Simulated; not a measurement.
# Simulated STM of Nb(100)-(2x1)-Mn, top site

Wanted: filled- and empty-state images of Nb(100)-(2x1)-Mn, top site.

Main program and level: unnamed code; plane-wave DFT, PBE, built-in PAW, in the first sound run; inputs show where later runs differ.

This is a report of a sequence of runs, with most program output left out.

## (1) The structure

The cell holds 11 atoms: 10 Nb and 1 Mn. Its edges and angles: a = 6.600 Å, b = 3.300 Å, c = 26.690 Å, α = 90.0°, β = 90.0°, γ = 90.0°. Vacuum lies along c.

## (2) Relaxation

The structure is relaxed first, because levels and dipoles at a surface follow the positions of the outer atoms.

Input file input.yaml:

```yaml
crystal:
  lattice:
    - [6.6, 0.0, 0.0]
    - [0.0, 3.3, 0.0]
    - [0.0, 0.0, 26.6900058252]
  atoms:
    - { symbol: Nb, position: [0.0, 0.0, 0.3184712681] }
    - { symbol: Nb, position: [0.5, 0.0, 0.3184712681] }
    - { symbol: Nb, position: [0.25, 0.5, 0.3802921613] }
    - { symbol: Nb, position: [0.75, 0.5, 0.3802921613] }
    - { symbol: Nb, position: [0.0, 0.0, 0.4421130545] }
    - { symbol: Nb, position: [0.5, 0.0, 0.4421130545] }
    - { symbol: Nb, position: [0.25, 0.5, 0.5039339477] }
    - { symbol: Nb, position: [0.75, 0.5, 0.5039339477] }
    - { symbol: Nb, position: [0.0, 0.0, 0.5657548409] }
    - { symbol: Nb, position: [0.5, 0.0, 0.5657548409] }
    - { symbol: Mn, position: [0.0, 0.0, 0.6815287319], spin: 3.5 }
magnetization:
  spin_polarized: true
kpoints:
  mp_grid: { grid: [4, 8, 1] }
hamiltonian:
  xc: pbe
scf:
  occupations: { method: fermi_dirac, width: 0.1 }
  convergence: { dr2_threshold: 1.0e-08 }
efield:
  axis: 3
  dipole_correction: true
  ramp_position: 0.97
  ramp_width: 0.06
relax:
  f_tol: 0.015
  max_steps: 90
  constraints: [{ sites: [0, 1, 2, 3] }]
output:
  write_potential: true
  write_density: true
  volumetric_format: npy
```

Run with:

```console
> dft run input.yaml --threads 4 --pin off --max-ram 6144MiB --backend cpu --events-out ev --progress --plain --runs-dir out
```

The job ended after 6.6 min (4 threads of Arm Neoverse V2, shared host; peak memory 2 GiB; 26 min of CPU time).

Relaxation path:

```csv
step,energy less that of the first step (eV),largest force component (eV/Å)
1,0.0000,1.0665
2,-0.2134,0.8687
3,-0.4094,0.5184
4,-0.4948,0.1352
5,-0.4994,0.1652
6,-0.5031,0.0384
7,-0.5035,0.0088
```

Forces are held to the 4 operations that the run works with; a distortion that breaks them can't arise in this run.

The atoms that moved most (Å):

```csv
atom,dx,dy,dz,length
Mn11,0.000,0.000,-0.666,0.666
Nb10,0.000,0.000,-0.169,0.169
Nb8,-0.012,0.000,0.029,0.032
Nb7,0.012,0.000,0.029,0.032
Nb9,0.000,0.000,-0.028,0.028
```

Numbers from this step:

```
energy at zero smearing        : -49412.9598 eV
total moment                   : 3.797 μB
work function, upper face      : 3.423 eV
work function, lower face      : 3.718 eV
dipole along the normal        : 0.03543 e·Å
step between the vacuum levels : -0.2943 eV
```

Site moment by atom:

```csv
atom,site moment (μB)
Nb1,0.03
Nb2,0.01
Nb3,-0.01
Nb4,-0.01
Nb5,0.03
Nb6,0.02
Nb7,0.04
Nb8,0.04
Nb9,-0.41
Nb10,-0.06
Mn11,3.75
```

The relaxation took 7 steps and lowered the energy by 0.50 eV; the largest force on the free atoms ends at 0.0088 eV/Å.

The work function of the upper face is 3.42 eV.

## (3) Images and spectra

This step: plane-wave DFT, PBE, built-in PAW; Tersoff-Hamann images.

In the Tersoff-Hamann model the current follows the density of the states between the Fermi level and the bias, at the tip's place. That density is a faint tail, so the mesh is dense, empty bands are added and converged tightly, and narrow windows give the spectrum.

Input file input.yaml:

```yaml
crystal:
  lattice:
    - [6.6, 0.0, 0.0]
    - [0.0, 3.3, 0.0]
    - [0.0, 0.0, 26.6900058252]
  atoms:
    - { symbol: Nb, position: [0.0, 0.0, 0.3184712681] }
    - { symbol: Nb, position: [0.5, 0.0, 0.3184712681] }
    - { symbol: Nb, position: [0.25, 0.5, 0.3802921613] }
    - { symbol: Nb, position: [0.75, 0.5, 0.3802921613] }
    - { symbol: Nb, position: [0.0, 0.0, 0.4419470018] }
    - { symbol: Nb, position: [0.5, 0.0, 0.4422444777] }
    - { symbol: Nb, position: [0.2518870679, 0.5, 0.5050303925] }
    - { symbol: Nb, position: [0.7481129321, 0.5, 0.5050303925] }
    - { symbol: Nb, position: [0.0, 0.0, 0.5647014911] }
    - { symbol: Nb, position: [0.5, 0.0, 0.5594074767] }
    - { symbol: Mn, position: [0.0, 0.0, 0.6565664052], spin: 3.5 }
magnetization:
  spin_polarized: true
kpoints:
  mp_grid: { grid: [10, 18, 1] }
hamiltonian:
  xc: pbe
scf:
  occupations: { method: fermi_dirac, width: 0.05 }
  convergence: { dr2_threshold: 1.0e-09 }
  n_extra_bands: 23
efield:
  axis: 3
  dipole_correction: true
  ramp_position: 0.97
  ramp_width: 0.06
output:
  band_densities:
    - { e_range: [-0.05, 0] }
    - { e_range: [-0.4, 0] }
    - { e_range: [-1.2, 0] }
    - { e_range: [0, 0.05] }
    - { e_range: [0, 0.4] }
    - { e_range: [0, 1.2] }
    - { e_range: [-2.0, -1.8] }
    - { e_range: [-1.8, -1.6] }
    - { e_range: [-1.6, -1.4] }
    - { e_range: [-1.4, -1.2] }
    - { e_range: [-1.2, -1.0] }
    - { e_range: [-1.0, -0.8] }
    - { e_range: [-0.8, -0.6] }
    - { e_range: [-0.6, -0.4] }
    - { e_range: [-0.4, -0.2] }
    - { e_range: [-0.2, 0.0] }
    - { e_range: [0.0, 0.2] }
    - { e_range: [0.2, 0.4] }
    - { e_range: [0.4, 0.6] }
    - { e_range: [0.6, 0.8] }
    - { e_range: [0.8, 1.0] }
    - { e_range: [1.0, 1.2] }
    - { e_range: [1.2, 1.4] }
    - { e_range: [1.4, 1.6] }
    - { e_range: [1.6, 1.8] }
    - { e_range: [1.8, 2.0] }
  band_residual_tolerance: 0.0001
  dos: { projected: true, e_range: [-5, 4] }
  write_potential: true
  write_density: true
  volumetric_format: npy
```

Run time: 9.6 min. Hardware: 4 threads; peak memory 4.3 GiB; 38 min of CPU time.

This step gave:

```yaml
energy_at_zero_smearing: -49412.9644 eV
total_moment: 3.744 μB
work_function_upper_face: 3.437 eV
dipole_along_the_normal: 0.03391 e·Å
decay_constant_at_minus_0p05_v: 1.011 Å⁻¹
decay_constant_at_minus_0p4_v: 1.023 Å⁻¹
decay_constant_at_minus_1p2_v: 1.066 Å⁻¹
decay_constant_at_plus_0p05_v: 1.045 Å⁻¹
decay_constant_at_plus_0p4_v: 1.017 Å⁻¹
decay_constant_at_plus_1p2_v: 0.8548 Å⁻¹
step_between_the_vacuum_levels: -0.2818 eV
```

Tip height over the top atom over a1 and a2. Constant current at the density 1.864e-05 e/Å^3, sample bias +0.05 V.

Ten even steps from '_' (1.59 Å) to '@' (3.36 Å):
```
@@@@@@@@%%%%##++==::..____..--++**##%%@@@@@@@@
@@@@@@@@%%%%##++==::..____..--++**##%%@@@@@@@@
@@@@@@@@%%%%##++==::..____..--++**##%%@@@@@@@@
@@@@@@@@%%####++==::..____..--++**##%%@@@@@@@@
@@@@@@@@%%####++==::..____..--++**##%%@@@@@@@@
@@@@@@@@%%##**++==::..____..--++**##%%%%@@@@@@
@@@@@@@@%%##**++==::______..--++**##%%%%@@@@@@
@@@@@@@@%%##**++==::______..--++**##%%%%@@@@@@
@@@@@@@@%%##**++==::______..--++**##%%%%@@@@@@
@@@@@@@@%%##**++==::______..--==**##%%%%@@@@@@
@@@@@@@@%%##**++==::______..--==**##%%%%@@@@@@
@@@@@@@@%%##**++==::______..--==**##%%%%@@@@@@
@@@@@@@@%%##**++==::______..--==**##%%%%@@@@@@
@@@@@@@@%%##**++==::______..--==**##%%%%@@@@@@
@@@@@@@@%%##**++==::______..--++**##%%%%@@@@@@
@@@@@@@@%%##**++==::______..--++**##%%%%@@@@@@
@@@@@@@@%%##**++==::______..--++**##%%%%@@@@@@
@@@@@@@@%%##**++==::..____..--++**##%%%%@@@@@@
@@@@@@@@%%####++==::..____..--++**##%%@@@@@@@@
@@@@@@@@%%####++==::..____..--++**##%%@@@@@@@@
@@@@@@@@%%%%##++==::..____..--++**##%%@@@@@@@@
@@@@@@@@%%%%##++==::..____..--++**##%%@@@@@@@@
@@@@@@@@%%%%##++==::..____..--++**##%%@@@@@@@@
@@@@@@@@%%%%##++==::..____..--++**##%%@@@@@@@@
```
Columns: a1 from 0 to 0.978; rows upwards: a2 from 0 to 0.958.

Tip height over the top atom over a1 and a2. Constant current at the density 1.697e-05 e/Å^3, sample bias +0.05 V, tip polarisation 0.4 along the up spin.

Values in Å, 12 rows by 16 columns, each cell a mean:
```
3.35 3.32 3.22 3.07 2.85 2.55 2.19 1.80 1.73 2.05 2.42 2.76 3.01 3.18 3.29 3.34
3.35 3.31 3.22 3.07 2.85 2.54 2.19 1.80 1.73 2.05 2.42 2.75 3.00 3.17 3.29 3.34
3.34 3.31 3.21 3.06 2.84 2.53 2.18 1.79 1.73 2.04 2.41 2.74 2.99 3.16 3.28 3.34
3.34 3.30 3.20 3.05 2.83 2.52 2.17 1.79 1.73 2.03 2.40 2.73 2.98 3.16 3.28 3.33
3.33 3.30 3.20 3.05 2.82 2.51 2.16 1.79 1.72 2.03 2.39 2.73 2.98 3.15 3.27 3.32
3.33 3.29 3.20 3.04 2.82 2.51 2.16 1.79 1.72 2.02 2.38 2.72 2.97 3.15 3.27 3.32
3.33 3.30 3.20 3.05 2.82 2.51 2.16 1.79 1.72 2.02 2.38 2.72 2.98 3.15 3.27 3.32
3.33 3.30 3.20 3.05 2.83 2.52 2.17 1.79 1.72 2.03 2.39 2.73 2.98 3.15 3.27 3.33
3.34 3.31 3.21 3.06 2.84 2.53 2.17 1.79 1.73 2.04 2.40 2.74 2.99 3.16 3.28 3.33
3.35 3.31 3.21 3.07 2.84 2.54 2.18 1.79 1.73 2.05 2.41 2.75 3.00 3.17 3.29 3.34
3.35 3.32 3.22 3.07 2.85 2.54 2.19 1.80 1.73 2.05 2.42 2.76 3.00 3.17 3.29 3.34
3.35 3.32 3.22 3.07 2.85 2.55 2.20 1.80 1.73 2.06 2.42 2.76 3.01 3.18 3.29 3.35
```
Columns: a1 from 0 to 0.978; rows upwards: a2 from 0 to 0.958.

Tip height over the top atom over a1 and a2. Constant current at the density 2.352e-07 e/Å^3, sample bias -0.05 V.

Values in Å, 12 rows by 16 columns, each cell a mean:
```
5.24 5.22 5.16 5.07 4.94 4.78 4.63 4.49 4.47 4.57 4.72 4.89 5.03 5.13 5.20 5.23
5.24 5.22 5.16 5.07 4.94 4.78 4.63 4.49 4.47 4.58 4.72 4.89 5.03 5.13 5.20 5.24
5.24 5.22 5.16 5.07 4.94 4.78 4.63 4.49 4.47 4.58 4.73 4.89 5.03 5.13 5.21 5.24
5.24 5.22 5.16 5.07 4.94 4.79 4.63 4.50 4.48 4.58 4.73 4.89 5.03 5.13 5.21 5.24
5.25 5.22 5.16 5.07 4.95 4.79 4.63 4.50 4.48 4.58 4.73 4.89 5.03 5.13 5.21 5.24
5.25 5.22 5.16 5.07 4.95 4.79 4.63 4.50 4.48 4.58 4.73 4.90 5.03 5.13 5.21 5.24
5.25 5.22 5.16 5.07 4.95 4.79 4.63 4.50 4.48 4.58 4.73 4.89 5.03 5.13 5.21 5.24
5.24 5.22 5.16 5.07 4.95 4.79 4.63 4.50 4.48 4.58 4.73 4.89 5.03 5.13 5.21 5.24
5.24 5.22 5.16 5.07 4.94 4.78 4.63 4.49 4.47 4.58 4.73 4.89 5.03 5.13 5.21 5.24
5.24 5.22 5.16 5.07 4.94 4.78 4.63 4.49 4.47 4.58 4.73 4.89 5.03 5.13 5.20 5.24
5.24 5.22 5.16 5.07 4.94 4.78 4.63 4.49 4.47 4.58 4.72 4.89 5.03 5.13 5.20 5.24
5.24 5.22 5.16 5.07 4.94 4.78 4.63 4.49 4.47 4.57 4.72 4.89 5.03 5.13 5.20 5.23
```
Columns: a1 from 0 to 0.978; rows upwards: a2 from 0 to 0.958.

Tip height over the top atom over a1 and a2. Constant current at the density 1.110e-04 e/Å^3, sample bias -0.4 V.

Ten even steps from '0' (1.66 Å) to '9' (3.38 Å):
```
99998765421001356789999
99998765421001356789999
99998765421001356789999
99998765421001346788999
99998765421001346788999
99998765421001346788999
99998765420001346788999
99998765420001346788999
99998765320001346788999
99998765320001346788999
99998765320001346788999
99998765320001346788999
99998765320001346788999
99998765320001346788999
99998765320001346788999
99998765420001346788999
99998765420001346788999
99998765421001346788999
99998765421001346788999
99998765421001346788999
99998765421001356789999
99998765421001356789999
99998765421001356789999
99998765421001356789999
```
Columns: a1 from 0 to 0.978; rows upwards: a2 from 0 to 0.958.

Density over a1 and a2. Constant height 5 Å over the top atom, sample bias -1.2 V.

Ten even steps from '0' (1.08 × 1e-6 e/Å³) to '9' (4.92 × 1e-6 e/Å³):
```
99976532100000123457899
99976532100000123457899
99976532100000123457899
99876532100000123457899
99876532100000123457899
99876532100000113457899
99876532100000113457899
99876532100000113457899
99876532100000113457899
99876532100000113457899
99876532100000113457899
99876532100000113457899
99876532100000113457899
99876532100000113457899
99876532100000113457899
99876532100000113457899
99876532100000113457899
99876532100000113457899
99876532100000123457899
99876532100000123457899
99976532100000123457899
99976532100000123457899
99976532100000123457899
99976532100000123457899
```
Columns: a1 from 0 to 0.978; rows upwards: a2 from 0 to 0.958.

Local density of states 4 A over the top atom against energy, zero at the Fermi level; values in e/(Å³ eV):

```csv
energy (eV),mean over the cell,over Mn (atom 11)
-1.90,1.9e-5,3.8e-5
-1.70,2.4e-5,5.0e-5
-1.50,1.6e-5,3.1e-5
-1.30,4.8e-6,1.0e-5
-1.10,5.9e-6,1.1e-5
-0.90,8.9e-6,1.9e-5
-0.70,1.5e-5,3.0e-5
-0.50,1.9e-5,3.6e-5
-0.30,3.3e-5,6.5e-5
-0.10,4.2e-5,7.9e-5
-0.03,3.7e-5,6.9e-5
0.03,4.7e-5,9.0e-5
0.10,4.2e-5,7.8e-5
0.30,3.4e-5,5.7e-5
0.50,5.6e-5,1.1e-4
0.70,1.2e-4,1.9e-4
0.90,1.6e-4,2.5e-4
1.10,3.0e-4,5.2e-4
1.30,2.7e-4,5.1e-4
1.50,6.3e-4,0.00112
1.70,9.5e-4,0.00158
1.90,9.4e-4,0.00161
```

Spin polarisation of the vacuum states at 4 A against energy, zero at the Fermi level:

```csv
energy (eV),mean over the cell,over Mn (atom 11)
-1.90,0.843,0.836
-1.70,-0.373,-0.390
-1.50,-0.307,-0.308
-1.30,0.0867,0.0284
-1.10,0.277,0.215
-0.90,0.269,0.211
-0.70,0.0559,-0.111
-0.50,-0.0776,-0.167
-0.30,-0.103,-0.105
-0.10,-0.287,-0.317
-0.03,-0.287,-0.292
0.03,-0.268,-0.288
0.10,-0.458,-0.510
0.30,-0.0792,-0.215
0.50,0.444,0.481
0.70,0.256,0.434
0.90,0.283,0.560
1.10,0.485,0.598
1.30,0.199,0.240
1.50,-0.149,-0.0695
1.70,0.0603,0.0545
1.90,-0.0229,-0.0652
```

States from -0.4 to 0 eV. Table of planar mean of the window's density by height over the top atom:

```csv
height over the top atom (Å),planar mean of the window's density (e/Å³)
1.50,0.00168
1.75,0.00112
2.00,7.3e-4
2.25,4.6e-4
2.50,2.9e-4
2.75,1.8e-4
3.00,1.1e-4
3.25,6.8e-5
3.50,4.1e-5
3.75,2.5e-5
4.00,1.5e-5
4.25,8.9e-6
4.50,5.3e-6
4.75,3.1e-6
5.00,1.9e-6
5.25,1.1e-6
5.50,6.5e-7
5.75,3.8e-7
6.00,2.3e-7
6.25,1.3e-7
6.50,7.9e-8
6.75,4.7e-8
7.00,2.8e-8
7.25,1.7e-8
```

Projected DOS per atom over height of the atomic layer and energy from the Fermi level. Layers: Nb2 Nb2 Nb2 Nb2 Nb2 Mn from below.

Values in states/eV, 22 rows by 6 columns, each cell a mean:
```
0.64 1.24 1.33 1.22 0.85 0.62
1.43 1.14 1.02 0.81 1.04 0.66
2.04 0.95 1.23 0.62 1.45 1.28
1.51 0.59 0.85 0.50 1.35 2.56
1.14 0.47 0.59 0.41 1.45 2.78
1.81 0.66 0.71 0.59 1.97 2.90
2.65 0.89 0.65 0.79 1.28 1.47
2.18 1.02 0.74 1.05 1.25 1.10
1.87 1.09 1.17 1.24 1.84 1.10
1.72 0.97 1.28 1.10 1.48 0.66
1.75 1.22 1.45 1.26 1.64 0.50
1.65 1.74 1.87 1.86 1.70 0.53
1.32 1.50 1.01 1.48 1.48 0.86
1.24 1.48 1.08 1.47 1.39 1.02
1.23 1.32 1.22 1.18 1.02 3.70
1.30 1.54 1.25 1.27 1.22 7.22
0.72 1.20 1.49 1.27 1.05 2.24
0.44 0.96 1.18 1.05 0.60 0.69
0.17 0.26 0.25 0.27 0.22 0.11
0.17 0.21 0.17 0.20 0.19 0.07
0.05 0.11 0.13 0.11 0.06 0.02
0.04 0.09 0.11 0.09 0.04 0.01
```
Columns: height of the atomic layer (Å) from 8.5 to 17.5 (not evenly spaced); rows upwards: energy from the Fermi level (eV) from -4.97 to 2.66.

Site moment by atom:

```csv
atom,site moment (μB)
Nb1,0.02
Nb2,-0.01
Nb3,-0.01
Nb4,-0.01
Nb5,0.03
Nb6,0.02
Nb7,0.04
Nb8,0.04
Nb9,-0.42
Nb10,-0.06
Mn11,3.76
```

Spin density in the ca plane at fractional y = 0.000, with atoms of Nb and Mn within 0.2 Å of it.

Ten even steps from '0' (-0.1 e/Å³) to '9' (5.9 e/Å³), each cell a mean:
```
00000000000000000000000015620000000000000000
00000000000000000000000001100000000000000000
00000000000000000000000000000000000000000000
00000000000000000000000000000000000000000000
00000000000000000000000000000000000000000000
00000000000000000000000000000000000000000000
00000000000000000000000000000000000000000000
00000000000000000000000000000000000000000000
00000000000000000000000000000000000000000000
00000000000000000000000000000000000000000000
00000000000000000000000000000000000000000000
00000000000000000000000000000000000000000000
00000000000000000000000000000000000000000000
00000000000000000000000000000000000000000000
00000000000000000000000000000000000000000000
00000000000000000000000000000000000000000000
00000000000000000000000013410000000000000000
00000000000000000000000028920000000000000000
```
Columns run along c (16.0 Å, from fractional 0.31 to 0.91 of the cell), rows up along a (6.6 Å). Atoms in or near the plane, at fractional coordinates: Nb at (0.32, 0.00), Nb at (0.32, 0.50), Nb at (0.44, 0.00), Nb at (0.44, 0.50), Nb at (0.56, 0.00), Nb at (0.56, 0.50), Mn at (0.66, 0.00).

Band density in the ca plane at fractional y = 0.000, with atoms of Nb and Mn within 0.2 Å of it.

Ten steps, logarithmic in the rise over the least value, from '0' (0.00 × 1e-2 Å⁻³) to '9' (4.01 × 1e-2 Å⁻³), each cell a mean:
```
77764222455533233566653468874211000000000000
65553223444443333456543445443210000000000000
43433222333333333344433332222110000000000000
22322222222222222333332222111100000000000000
22222222222222222223322211100000000000000000
33332222222222122223322110000000000000000000
54543222332332223444432100000000000000000000
76653222454532123566531100000000000000000000
77763212345432123566531000000000000000000000
76763212455532123566531000000000000000000000
65653223444432223555532100000000000000000000
33443222322222122333332110000000000000000000
22222222222222112223322111000000000000000000
22222222222222222233332221111000000000000000
33332222322333223334333322221100000000000000
54543223344433333455543343332210000000000000
66653223455543333566653457763210000000000000
77764212455532223566643369973211000000000000
```
Columns run along c (16.0 Å, from fractional 0.31 to 0.91 of the cell), rows up along a (6.6 Å). Atoms in or near the plane, at fractional coordinates: Nb at (0.32, 0.00), Nb at (0.32, 0.50), Nb at (0.44, 0.00), Nb at (0.44, 0.50), Nb at (0.56, 0.00), Nb at (0.56, 0.50), Mn at (0.66, 0.00).

(Part 1 of 2 ends here.)

[Logs are printed without paths, hosts, clocks, repeated set-up lines and the standing remarks that a program may print on its own settings, such as how far it seeks lower states.]

[Hosts, paths, dates, database ids (printed as entryN), source tags and the programs' standing remarks are cut or masked in the printed files.]
